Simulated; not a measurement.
# Barriers and T(E) in SiC/Mg

Is SiC/Mg a contact for electrons or for holes? The semiconductor is SiC zinc blende(111), undoped, with its far face capped by hydrogen, and the metal is Mg hcp(0001), in direct contact. After relaxation the nearest pair at the metal is Mg–Si at 3.00 Å, at a slant. The common net has a side of 3.097 Å, which strains the semiconductor by +0.0 % and the metal by -2.9 %, against typed lattice constants near PBE's. The first steps treat the bulk crystals alone.

Calculated with an electronic-structure code; PBE DFT, plane waves, PAW files, in the first sound run; inputs show where later runs differ.

### Step 1. The starting structure

Symmetry: F-43m, No. 216, cubic system. The conventional cell has a = 4.380 Å, b = 4.380 Å, c = 4.380 Å, α = 90.00°, β = 90.00°, γ = 90.00°. Nearest to Si lie 4 C at 1.90 Å. Nearest to C lie 4 Si at 1.90 Å. Farther neighbours are not listed.

Coordinates:

```cif
data_structure
_symmetry_space_group_name_H-M 'F-43m'
_symmetry_Int_Tables_number 216
_cell_length_a 4.3799
_cell_length_b 4.3799
_cell_length_c 4.3799
_cell_angle_alpha 90.000
_cell_angle_beta 90.000
_cell_angle_gamma 90.000
_cell_volume 84.02
loop_
_atom_site_label
_atom_site_type_symbol
_atom_site_symmetry_multiplicity
_atom_site_Wyckoff_symbol
_atom_site_fract_x
_atom_site_fract_y
_atom_site_fract_z
_atom_site_occupancy
Si1 Si 4 a 0.00000 0.00000 0.00000 1
C1 C 4 c 0.25000 0.25000 0.25000 1
```

### Step 2. The strained electrode, 6 atoms, electrode SiC zinc blende(111)

The electrode is held to the junction's net and relaxed along the normal; its spacing is used for the ideal lead layers.

Input file input.yaml:

```yaml
crystal:
  lattice:
    - [3.097, 0.0, 0.0]
    - [-1.5485, 2.6820806755, 0.0]
    - [0.0, 0.0, 7.5866014998]
  atoms:
    - { symbol: Si, position: [0.0, 0.0, 0.0] }
    - { symbol: C, position: [0.0, 0.0, 0.25] }
    - { symbol: Si, position: [0.3333333333, 0.6666666667, 0.3333333333] }
    - { symbol: C, position: [0.3333333333, 0.6666666667, 0.5833333333] }
    - { symbol: Si, position: [0.6666666667, 0.3333333333, 0.6666666667] }
    - { symbol: C, position: [0.6666666667, 0.3333333333, 0.9166666667] }
kpoints:
  mp_grid: { grid: [12, 12, 4] }
scf:
  occupations: { method: fermi_dirac, width: 0.1 }
  max_iter: 150
hamiltonian:
  xc: pbe
relax:
  f_tol: 0.01
  max_steps: 40
  cell: { fix: [a, b, angles] }
```

The run is started by

```bash
dft run input.yaml --threads 4 --pin off --max-ram 10240MiB --backend cpu --events-out ev --progress --plain --runs-dir out
```

Numbers of over 12 decimals in the logs are rounded to 6 here.

The program printed:

```text
Engine: dft, aarch64-unknown-linux-gnu
Pseudopotentials: kind: paw
Pseudopotential: Si, paw, valence charge 4, recommended cutoff 420 eV (normal), Si.paw
Pseudopotential: C, paw, valence charge 4, recommended cutoff 420 eV (normal), C.paw
Functional definition: PBE
  parameter kappa = 0.804
  parameter beta = 0.066725
  exchange = pbe_x(kappa = kappa, mu = beta*pi^2/3)
  correlation = pbe_c(beta = beta)
Crystal: 6 atoms, lattice volume = 63.017 Å³
Basis set: ecut = 420 eV, 1225 PW (Γ), exchange–correlation on 48×48×108 points (8 copies of the dense FFT grid, shifted against one another)
Bands: 18, of which v1, the nominal top of the filled ones, is band 12 counted from 1 (11 counted from 0)
Symmetry: 18 space group operations
Space group: R3m (ITA 160), of the structure as read, at distance tolerance 4.0e-5 Å
k-points: 69 of 576 (time reversal used)
Non-local potential: Si, projectors of the file, l = 0: 2, l = 1: 2, l = 2: 2
Non-local potential: C, projectors of the file, l = 0: 2, l = 1: 2, l = 2: 1
PAW form: soft (Blöchl's): semilocal exchange-correlation on the pseudo side does not see the compensation charge
PAW one-centre angular grid: Si, 110 points (default); XC on 64 Gauss nodes
PAW one-centre angular grid: C, 110 points (default); XC on 64 Gauss nodes
Initial density: superposition of atomic densities (neutral atoms: chi_scale 0, normalization atom), corrected by the library's trained network
Initial wavefunctions: pseudopotential atomic-orbital guess
Functional: x = pbe(κ = 0.804, μ = 0.219515), c = pbe(β = 0.066725)
SCF iter   1: F=—  HF=-2661.480583 eV  |F-HF|=—  |Δ(HF+E_count)|=         —  Δρ=2.38e-3  dr2=3.80e-3  ethr=1.77e-3  ⟨swp⟩=5.7  Hψ=7146  notcnv=0
preconditioner: auto → none  [insulator: Δε(μ)=1.348 eV  Ē_g=11.854 eV  σ=0.100 eV  W_gap=1.00  n_scr=4 (ndim 8)  ℏωp=22.9 eV  f_vac=0.000  D(μ)=0.00/eV (n_scr^D=0)  ε∞_Penn≈4.7]
SCF iter   2: F=—  HF=-2661.480514 eV  |F-HF|=—  |Δ(HF+E_count)|=   6.86e-5  Δρ=5.54e-4  dr2=5.85e-5  ethr=1.58e-5  ⟨swp⟩=2.3  Hψ=2590  notcnv=0
SCF iter   3: F=—  HF=-2661.480679 eV  |F-HF|=—  |Δ(HF+E_count)|=   1.65e-4  Δρ=2.58e-4  dr2=1.20e-5  ethr=2.44e-7  ⟨swp⟩=2.8  Hψ=1980  notcnv=0
iter 4 did not close the SCF: its close was put off for the readings that it lacked (scf_convergence_deferred on its scf_iter line)
SCF iter   4: F=-2661.480725 eV  HF=-2661.480725 eV  |F-HF|=1.88e-7  |Δ(HF+E_count)|=   4.61e-5  Δρ=1.36e-5  dr2=5.17e-8  ethr=5.01e-8  ⟨swp⟩=2.0  Hψ=1946  notcnv=0
iter 5 did not close the SCF: its close was put off for the readings that it lacked (scf_convergence_deferred on its scf_iter line)
SCF iter   5: F=-2661.480725 eV  HF=-2661.480725 eV  |F-HF|=7.41e-10  |Δ(HF+E_count)|=   2.12e-7  Δρ=1.49e-6  dr2=9.24e-10  ethr=2.16e-10  ⟨swp⟩=2.0  Hψ=1968  notcnv=0
SCF iter   6: F=-2661.480725 eV  HF=-2661.480725 eV  |F-HF|=3.09e-11  |Δ(HF+E_count)|=  8.72e-10  Δρ=2.40e-7  dr2=2.16e-11  ethr=3.85e-12  ⟨swp⟩=1.4  Hψ=3467  notcnv=0
SCF 1 converged in 6 iterations: F = -2661.480725 eV  dr2 = 2.16e-11
  greatest PAW one-centre occupation: 0.643 electrons in one spin orbital (limit 2), on the C atom at site 5 (counted from 0), in its partial waves of l = 0
relax step   1: F+E_penalty+E_count = -2661.48072521 eV  Δ(F+E_penalty+E_count) = +0.000e0 eV  max|allowed force component| = 6.019e-4 eV/Å  Δτ_max = 0.0000 Å  P = -0.028 GPa  Ω = 63.017 Å³  fix = [a, b, alpha, beta, gamma]  reactions: a -0.015, b -0.015 GPa  (6 SCF iters, dr2 threshold 1.00e-7 eV, accepted)
Crystal: 6 atoms, lattice volume = 63.013 Å³
Initial density: handed on by an earlier stage of this run
Initial wavefunctions: those handed on with the density
iter 1 solved again at ethr=1.37e-9 eV; its pass at ethr=3.10e-3 eV (dr2=3.29e-7 eV) is discarded
SCF iter   1: F=—  HF=-2661.480711 eV  |F-HF|=—  |Δ(HF+E_count)|=         —  Δρ=2.20e-5  dr2=3.34e-7  ethr=1.37e-9  ⟨swp⟩=2.7  Hψ=6870  notcnv=0
preconditioner: auto → none  [insulator: Δε(μ)=1.373 eV  Ē_g=11.864 eV  σ=0.100 eV  W_gap=1.00  n_scr=4 (ndim 8)  ℏωp=22.9 eV  f_vac=0.000  D(μ)=0.00/eV (n_scr^D=0)  ε∞_Penn≈4.7]
SCF iter   2: F=—  HF=-2661.480735 eV  |F-HF|=—  |Δ(HF+E_count)|=   2.39e-5  Δρ=5.92e-6  dr2=1.72e-8  ethr=1.37e-9  ⟨swp⟩=2.0  Hψ=2070  notcnv=0
iter 3 did not close the SCF: its close was put off for the readings that it lacked (scf_convergence_deferred on its scf_iter line)
SCF iter   3: F=-2661.480735 eV  HF=-2661.480735 eV  |F-HF|=8.64e-11  |Δ(HF+E_count)|=   4.45e-9  Δρ=1.91e-6  dr2=1.30e-9  ethr=7.19e-11  ⟨swp⟩=2.1  Hψ=2054  notcnv=0
iter 4 did not close the SCF: its close was put off for the readings that it lacked (scf_convergence_deferred on its scf_iter line)
SCF iter   4: F=-2661.480735 eV  HF=-2661.480735 eV  |F-HF|=1.64e-11  |Δ(HF+E_count)|=  2.50e-11  Δρ=3.09e-7  dr2=2.37e-11  ethr=5.40e-12  ⟨swp⟩=2.0  Hψ=2072  notcnv=0
iter 5 did not close the SCF: its close was put off for the readings that it lacked (scf_convergence_deferred on its scf_iter line)
SCF iter   5: F=-2661.480735 eV  HF=-2661.480735 eV  |F-HF|=9.09e-13  |Δ(HF+E_count)|=  1.86e-11  Δρ=2.91e-8  dr2=3.26e-13  ethr=1.00e-12  ⟨swp⟩=1.0  Hψ=1242  notcnv=0
iter 6 did not close the SCF: its close was put off for the readings that it lacked (scf_convergence_deferred on its scf_iter line)
SCF iter   6: F=-2661.480735 eV  HF=-2661.480735 eV  |F-HF|=4.55e-13  |Δ(HF+E_count)|=  4.55e-13  Δρ=5.73e-9  dr2=1.10e-14  ethr=1.00e-12  ⟨swp⟩=1.0  Hψ=1242  notcnv=0
SCF iter   7: F=-2661.480735 eV  HF=-2661.480735 eV  |F-HF|=0.00e0  |Δ(HF+E_count)|=  1.36e-12  Δρ=1.24e-9  dr2=7.56e-16  ethr=1.00e-12  ⟨swp⟩=1.0  Hψ=2760  notcnv=0
SCF 2 converged in 7 iterations: F = -2661.480735 eV  dr2 = 7.56e-16
relax step   2: F+E_penalty+E_count = -2661.48073472 eV  Δ(F+E_penalty+E_count) = -9.504e-6 eV  max|allowed force component| = 1.022e-3 eV/Å  Δτ_max = 0.0000 Å  P = -0.011 GPa  Ω = 63.013 Å³  energy of the carried Pulay correction = +8.637e-6 eV  fix = [a, b, alpha, beta, gamma]  reactions: a -0.010, b -0.010 GPa  (7 SCF iters, dr2 threshold 7.10e-9 eV, accepted)
Initial wavefunctions: pseudopotential atomic-orbital guess (no wavefunctions were taken with the density)
iter 1 solved again at ethr=7.88e-8 eV; its pass at ethr=3.10e-3 eV (dr2=1.89e-5 eV) is discarded
SCF iter   1: F=—  HF=-2661.480711 eV  |F-HF|=—  |Δ(HF+E_count)|=         —  Δρ=4.10e-6  dr2=4.73e-9  ethr=7.88e-8  ⟨swp⟩=3.0  Hψ=10492  notcnv=0
eigensolver tolerance schedule: the retry pair's looser diagonalisation over-reported the residual by 3996.91 of it (diagonalisation noise at 0.11 of the residual, at the tolerance the schedule requests for it); recorded, not acted on — ethr = c·dr2/N_el stays at c = 1.0e-1
SCF iter   2: F=—  HF=-2661.480735 eV  |F-HF|=—  |Δ(HF+E_count)|=   2.40e-5  Δρ=2.24e-6  dr2=1.79e-9  ethr=1.97e-11  ⟨swp⟩=3.0  Hψ=2815  notcnv=0
SCF iter   3: F=—  HF=-2661.480735 eV  |F-HF|=—  |Δ(HF+E_count)|=  2.13e-10  Δρ=1.44e-6  dr2=6.54e-10  ethr=7.44e-12  ⟨swp⟩=1.0  Hψ=1242  notcnv=0
SCF iter   4: F=—  HF=-2661.480735 eV  |F-HF|=—  |Δ(HF+E_count)|=  4.27e-11  Δρ=9.20e-7  dr2=2.44e-10  ethr=2.73e-12  ⟨swp⟩=1.0  Hψ=1242  notcnv=0
SCF iter   5: F=—  HF=-2661.480735 eV  |F-HF|=—  |Δ(HF+E_count)|=  1.82e-12  Δρ=7.00e-7  dr2=1.37e-10  ethr=1.02e-12  ⟨swp⟩=1.0  Hψ=1242  notcnv=0
SCF iter   6: F=—  HF=-2661.480735 eV  |F-HF|=—  |Δ(HF+E_count)|=  9.09e-13  Δρ=5.39e-7  dr2=8.16e-11  ethr=1.00e-12  ⟨swp⟩=1.0  Hψ=1242  notcnv=0
iter 7 did not close the SCF: its close was put off for the readings that it lacked (scf_convergence_deferred on its scf_iter line)
SCF iter   7: F=-2661.480735 eV  HF=-2661.480735 eV  |F-HF|=1.82e-12  |Δ(HF+E_count)|=  9.09e-13  Δρ=2.86e-7  dr2=2.31e-11  ethr=1.00e-12  ⟨swp⟩=1.0  Hψ=1242  notcnv=0
iter 8 did not close the SCF: its close was put off for the readings that it lacked (scf_convergence_deferred on its scf_iter line)
SCF iter   8: F=-2661.480735 eV  HF=-2661.480735 eV  |F-HF|=4.55e-13  |Δ(HF+E_count)|=  9.09e-13  Δρ=1.04e-7  dr2=3.04e-12  ethr=1.00e-12  ⟨swp⟩=1.0  Hψ=1242  notcnv=0
iter 9 did not close the SCF: its close was put off for the readings that it lacked (scf_convergence_deferred on its scf_iter line)
SCF iter   9: F=-2661.480735 eV  HF=-2661.480735 eV  |F-HF|=4.55e-13  |Δ(HF+E_count)|=  9.09e-13  Δρ=3.64e-8  dr2=3.63e-13  ethr=1.00e-12  ⟨swp⟩=1.0  Hψ=1242  notcnv=0
iter 10 did not close the SCF: its close was put off for the readings that it lacked (scf_convergence_deferred on its scf_iter line)
SCF iter  10: F=-2661.480735 eV  HF=-2661.480735 eV  |F-HF|=1.36e-12  |Δ(HF+E_count)|=  4.55e-13  Δρ=3.81e-10  dr2=8.67e-17  ethr=1.00e-12  ⟨swp⟩=1.0  Hψ=1242  notcnv=0
SCF iter  11: F=-2661.480735 eV  HF=-2661.480735 eV  |F-HF|=9.09e-13  |Δ(HF+E_count)|=  9.09e-13  Δρ=4.02e-10  dr2=8.26e-17  ethr=1.00e-12  ⟨swp⟩=1.0  Hψ=2766  notcnv=0
SCF 3 converged in 11 iterations: F = -2661.480735 eV  dr2 = 8.26e-17
relax step   3: F+E_penalty+E_count = -2661.48073472 eV  Δ(F+E_penalty+E_count) = +2.274e-12 eV  max|allowed force component| = 1.022e-3 eV/Å  Δτ_max = 0.0000 Å  P = -0.012 GPa  Ω = 63.013 Å³  fix = [a, b, alpha, beta, gamma]  reactions: a -0.011, b -0.011 GPa  stress off target by 1.37e-2 GPa on what of the cell is left free  SCF on the basis re-selected at this cell (its energy is not comparable with the rows above)  (11 SCF iters)
basis re-selected at this cell: Δ(F+E_penalty+E_count) = +2.274e-12 eV, ΔP = -0.000 GPa vs the last step (what re-selecting the basis moved, of the pressure what is left beyond the Pulay correction that the steps carried, after the strain that the cell walked since its last selection, with what the two solves' SCF thresholds leave and, on support functions, any second-order correction that the steps lacked; it is no  [...]
SCF converged after 11 iterations
Free energy (F): -2661.480735 eV
Harris-Foulkes:  -2661.480735 eV  (|F-HF|=9.09e-13)
Internal energy: -2661.480680 eV  (E = F + TS)
E sigma→0 (E₀):  -2661.480708 eV
Entropy (-TS):   -0.000054 eV (-0.009 meV/atom)
Fermi energy:    10.071551 eV
--- Per-component energies (eV) ---
  E_band       = 82.509951
  E_kinetic    = 404.742827
  E_local      = -315.956988  (includes V_loc(G=0)·N_el)
  E_nonlocal   = 154.990211
  E_hartree    = 96.611039
  E_xc         = -315.708293
  E_vxc        = -327.066085  (∫ρ·V_xc dr)
  E_paw        = -1836.062422  (= ΣΔE_a)
  E_vpaw       = -27.422126  (= ΣTr[D̂ρ^β])
  E_aug_tail   = 0.000034  (compensation charges beyond the density's cutoff)
  E_ewald      = -850.097088
  E_smearing   = -0.000054  (= −TS)
  E_closure    = 0.000000  (closes the sum)
  Σ components = -2661.480735   (vs F -2661.480735, Δ=0.00e0)
--- Forces (eV/Å), atoms counted from 1 ---
  atom   1  Si    -0.00000000     0.00000000     0.00102225
  atom   2  C      0.00000000    -0.00000000    -0.00102214
  atom   3  Si    -0.00000000     0.00000000     0.00102225
  atom   4  C      0.00000000    -0.00000000    -0.00102214
  atom   5  Si    -0.00000000     0.00000000     0.00102225
  atom   6  C      0.00000000    -0.00000000    -0.00102214
  max |Σ_I F_I| component: 3.54e-7 eV/Å
--- Stress (GPa, compression-positive) ---
       -0.010601       0.000000      -0.000000
        0.000000      -0.010601      -0.000000
       -0.000000      -0.000000      -0.013740
  P = ⅓ Tr σ = -0.0116 GPa (-0.116 kbar)
--- Relaxed structure (2 steps of the walk, 2 accepted, 1 SCFs on fresh bases) ---
  F+E_penalty+E_count = -2661.48073472 eV   max|allowed force component| = 1.022e-3 eV/Å   (the final SCF, on the basis selected at the relaxed cell)
  cell:  # Å, volume = 63.0125 Å³
    - [3.097000, 0, 0]
    - [-1.548500, 2.682081, 0]
    - [0, 0, 7.586017]
  atoms:
    - { symbol: Si, position: [0, 0, -3.873759538431512e-6] }
    - { symbol: C, position: [0, 0, 0.250004] }
    - { symbol: Si, position: [0.333333, 0.666667, 0.333329] }
    - { symbol: C, position: [0.333333, 0.666667, 0.583337] }
    - { symbol: Si, position: [0.666667, 0.333333, 0.666663] }
    - { symbol: C, position: [0.666667, 0.333333, 0.916671] }
```

Elapsed: 6.5 s, on 4 threads of Arm Neoverse V1, shared host; peak memory 0.43 GiB; 25 s of CPU time.

Little changed from the start: no atom moved by 0.005 Å and no cell edge by 0.1 %.

This step gave:

* free energy: -2661.4807 eV
* Fermi energy: 10.07 eV
* pressure: -0.01165 GPa

### Step 3. The strained electrode, 2 atoms, electrode Mg hcp(0001)

System of this step: Mg. The structure is hexagonal, space group P6_3/mmc (No. 194). Conventional cell: a = 3.097 Å, b = 3.097 Å, c = 5.296 Å, α = 90.00°, β = 90.00°, γ = 120.00°. Nearest to Mg lie 12 Mg at 3.10 to 3.20 Å.

The electrode is held to the junction's net and relaxed along the normal; its spacing is used for the ideal lead layers.

input.yaml, the sections that differ from step 2:

```yaml
crystal:
  lattice:
    - [3.097, 0.0, 0.0]
    - [-1.5485, 2.6820806755, 0.0]
    - [0.0, 0.0, 5.295915047]
  atoms:
    - { symbol: Mg, position: [0.0, 0.0, 0.0] }
    - { symbol: Mg, position: [0.3333333333, 0.6666666667, 0.5] }
kpoints:
  mp_grid: { grid: [12, 12, 6] }
# scf, hamiltonian, relax: as in step 2
```

The program printed:

```text
[...]
Crystal: 2 atoms, lattice volume = 43.990 Å³
Basis set: ecut = 420 eV, 869 PW (Γ), exchange–correlation on 48×48×72 points (8 copies of the dense FFT grid, shifted against one another)
Bands: 14, of which v1, the nominal top of the filled ones, is band 10 counted from 1 (9 counted from 0)
Symmetry: 24 space group operations
[...]
k-points: 76 of 864
[...]
SCF iter   1: F=—  HF=-3847.588999 eV  |F-HF|=—  |Δ(HF+E_count)|=         —  Δρ=7.49e-4  dr2=2.72e-4  ethr=1.77e-3  ⟨swp⟩=5.1  Hψ=5342  notcnv=0
[...]
SCF iter   6: F=-3847.588725 eV  HF=-3847.588725 eV  |F-HF|=2.05e-9  |Δ(HF+E_count)|=   9.72e-8  Δρ=4.10e-6  dr2=7.23e-9  ethr=5.00e-10  ⟨swp⟩=4.0  Hψ=3081  notcnv=0
SCF 1 converged in 6 iterations: F = -3847.588725 eV  dr2 = 7.23e-9
[...]
relax step   1: F+E_penalty+E_count = -3847.58872482 eV  Δ(F+E_penalty+E_count) = +0.000e0 eV  max|allowed force component| = 4.395e-17 eV/Å  Δτ_max = 0.0000 Å  P = +1.878 GPa  Ω = 43.990 Å³  fix = [a, b, alpha, beta, gamma]  reactions: a +3.189, b +3.189 GPa  (6 SCF iters, dr2 threshold 1.00e-7 eV, accepted)
Crystal: 2 atoms, lattice volume = 43.678 Å³
[...]
SCF iter   3: F=-3847.589847 eV  HF=-3847.589848 eV  |F-HF|=9.68e-8  |Δ(HF+E_count)|=   3.72e-6  Δρ=2.01e-5  dr2=1.94e-7  ethr=1.00e-9  ⟨swp⟩=4.0  Hψ=4134  notcnv=0
SCF 2 converged in 3 iterations: F = -3847.589847 eV  dr2 = 1.94e-7
relax step   2: F+E_penalty+E_count = -3847.58984748 eV  Δ(F+E_penalty+E_count) = -1.123e-3 eV  max|allowed force component| = 1.110e-16 eV/Å  Δτ_max = 0.0000 Å  P = +2.137 GPa  Ω = 43.678 Å³  energy of the carried Pulay correction = +6.835e-6 eV  fix = [a, b, alpha, beta, gamma]  reactions: a +3.399, b +3.399 GPa  (3 SCF iters, dr2 threshold 2.00e-7 eV, accepted)
Crystal: 2 atoms, lattice volume = 43.340 Å³
[...]
SCF iter   3: F=-3847.590171 eV  HF=-3847.590171 eV  |F-HF|=5.49e-10  |Δ(HF+E_count)|=   2.22e-6  Δρ=3.34e-6  dr2=4.03e-9  ethr=1.00e-9  ⟨swp⟩=4.0  Hψ=4136  notcnv=0
SCF 3 converged in 3 iterations: F = -3847.590171 eV  dr2 = 4.03e-9
relax step   3: F+E_penalty+E_count = -3847.59017092 eV  Δ(F+E_penalty+E_count) = -3.234e-4 eV  max|allowed force component| = 4.857e-17 eV/Å  Δτ_max = 0.0000 Å  P = +2.436 GPa  Ω = 43.340 Å³  energy of the carried Pulay correction = +1.430e-5 eV  fix = [a, b, alpha, beta, gamma]  reactions: a +3.599, b +3.599 GPa  (3 SCF iters, dr2 threshold 2.00e-7 eV, accepted)
[...]
relax step   4: F+E_penalty+E_count = -3847.59019230 eV  Δ(F+E_penalty+E_count) = -2.138e-5 eV  max|allowed force component| = 3.701e-17 eV/Å  Δτ_max = 0.0000 Å  P = +2.378 GPa  Ω = 43.404 Å³  energy of the carried Pulay correction = +1.288e-5 eV  fix = [a, b, alpha, beta, gamma]  reactions: a +3.564, b +3.564 GPa  (3 SCF iters, dr2 threshold 2.99e-8 eV, accepted)
[...]
SCF iter   4: F=-3847.590180 eV  HF=-3847.590180 eV  |F-HF|=9.09e-13  |Δ(HF+E_count)|=  1.54e-10  Δρ=7.23e-8  dr2=6.55e-13  ethr=1.00e-12  ⟨swp⟩=5.2  Hψ=3906  notcnv=0
SCF 5 converged in 4 iterations: F = -3847.590180 eV  dr2 = 6.55e-13
relax step   5: F+E_penalty+E_count = -3847.59017958 eV  Δ(F+E_penalty+E_count) = +1.272e-5 eV  max|allowed force component| = 4.626e-17 eV/Å  Δτ_max = 0.0000 Å  P = +2.378 GPa  Ω = 43.404 Å³  fix = [a, b, alpha, beta, gamma]  reactions: a +3.564, b +3.564 GPa  stress off target by 5.38e-3 GPa on what of the cell is left free  SCF on the basis re-selected at this cell (its energy is not comparable with the rows above)  (4 SCF iters)
[...]
SCF converged after 4 iterations
Free energy (F): -3847.590180 eV
[...]
Internal energy: -3847.561008 eV  (E = F + TS)
E sigma→0 (E₀):  -3847.575594 eV
Entropy (-TS):   -0.029172 eV (-14.586 meV/atom)
Fermi energy:    6.125228 eV
[...]
--- Stress (GPa, compression-positive) ---
        3.563745      -0.000000       0.000000
        0.000000       3.563745      -0.000000
        0.000000      -0.000000       0.005380
  P = ⅓ Tr σ = 2.3776 GPa (23.776 kbar)
--- Relaxed structure (4 steps of the walk, 4 accepted, 1 SCFs on fresh bases) ---
[...]
cell:  # Å, volume = 43.4040 Å³
    - [3.097000, 0, 0]
    - [-1.548500, 2.682081, 0]
    - [0, 0, 5.225364]
  atoms:
    - { symbol: Mg, position: [9.251858539620026e-18, -5.088522196306342e-17, 0] }
    - { symbol: Mg, position: [0.333333, 0.666667, 0.5] }
```

It took 2.5 s on 4 threads; peak memory 0.32 GiB; 8.6 s of CPU time.

Relaxation path:

```
step  energy less that of the first step (eV)  largest force component (eV/Å)  pressure (GPa)  volume (Å³)
   1                                   0.0000                          0.0000            1.88        43.99
   2                                  -0.0011                          0.0000            2.14        43.68
   3                                  -0.0014                          0.0000            2.44        43.34
   4                                  -0.0015                          0.0000            2.38        43.40
  5*                                  -0.0015                          0.0000            2.38        43.40
```

Relaxation steps marked * repeat the geometry before them on a plane-wave basis chosen anew for their cell, so energy and pressure can jump there.

Forces are held to the 24 operations that the run works with; a distortion that breaks them can't arise in this run.

```
conventional cell, symmetrised  before  after  change
                         a (Å)   3.097  3.097  -0.0 %
                         b (Å)   3.097  3.097  -0.0 %
                         c (Å)   5.296  5.225  -1.3 %
              volume (Å³/atom)   22.00  21.70  -1.3 %
```

Final coordinates:

```xyz
2
Lattice="3.0970 0.0000 0.0000 -1.5485 2.6821 0.0000 0.0000 0.0000 5.2254" Properties=species:S:1:pos:R:3 pbc="T T T"
Mg    0.0000    0.0000    0.0000
Mg    0.0000    1.7881    2.6127
```

Numbers from this step:

* free energy: -3847.5902 eV
* Fermi energy: 6.125 eV
* pressure: 2.378 GPa

[end of part 1 of 5]

[Logs are printed without paths, hosts, clocks, repeated set-up lines and the standing remarks that a program may print on its own settings, such as how far it seeks lower states.]

[Hosts, paths, dates, database ids (printed as entryN), source tags and the programs' standing remarks are cut or masked in the printed files.]
